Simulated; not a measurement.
System: Cd(0001).

The cell holds 7 atoms: 7 Cd. Cell: a = 2.980 Å, b = 2.980 Å, c = 34.861 Å, α = 90.0°, β = 90.0°, γ = 60.0°. Vacuum lies along c.

```
Cd
1.0
     2.98000    0.00000    0.00000
     1.49000    2.58076    0.00000
     0.00000    0.00000   34.86084
Cd
7
Direct
  0.00000 0.00000 0.25817
  0.66667 0.66667 0.33878
  0.00000 0.00000 0.41939
  0.66667 0.66667 0.50000
  0.00000 0.00000 0.58061
  0.66667 0.66667 0.66122
  0.00000 0.00000 0.74183
```

Method: plane-wave DFT, PBE, built-in PAW. Settings: metal Cd, face 0001, setting PBE, built-in PAW (420 eV).

Running mean over 2.81 Å of the planar mean; the ramp of the sawtooth is left out.

**Question.** Predict the electron's electrostatic potential energy less the Fermi level against z.

In the vacuum the potential turns flat, and its height over the Fermi level, 3.88 eV, is the work function of the face beside that plateau.

The electron's electrostatic potential energy less the Fermi level by z:

```csv
z (Å),electron's electrostatic potential energy less the Fermi level (eV)
4,3.88
5,3.87
6,3.75
7,2.30
8,-2.48
9,-4.58
10,-4.72
11,-4.75
12,-4.74
13,-4.75
14,-4.76
15,-4.77
16,-4.78
17,-4.79
18,-4.78
19,-4.78
20,-4.77
21,-4.76
22,-4.75
23,-4.74
24,-4.75
25,-4.72
26,-4.51
27,-1.84
28,2.74
29,3.78
30,3.87
31,3.88
```

Wall times in the study that this comes from, which may hold more runs than are used here (Cd, 7 atoms, k-mesh 16×16×1), all on 4 threads of Intel Xeon 6975P-C (Granite Rapids), shared host:

| run | level | cutoff | wall time |
| --- | --- | --- | --- |
| SCF | PBE | 420 eV | 27 s |
| SCF | LDA | 420 eV | 29 s |
| SCF | PBEsol | 420 eV | 28 s |
| SCF | RPBE | 420 eV | 30 s |
| SCF | r2SCAN | 500 eV | 61 s |
| SCF | PBE | 1071 eV | 1.8 min |
| SCF | LDA | 1387.8 eV | 2.8 min |
| relaxation of atoms | PBE | 420 eV | 47 s |
| SCF | PBE, spin-orbit | 420 eV | 3.3 min |

[Logs are printed without paths, hosts, clocks, repeated set-up lines and the standing remarks that a program may print on its own settings, such as how far it seeks lower states.]

[Hosts, paths, dates, database ids (printed as entryN), source tags and the programs' standing remarks are cut or masked in the printed files.]

[Maps of the electrostatic potential energy from the program leave out the sawtooth potential of an applied field or a dipole correction, so their vacuum need not be flat; planar profiles and work functions include it.]
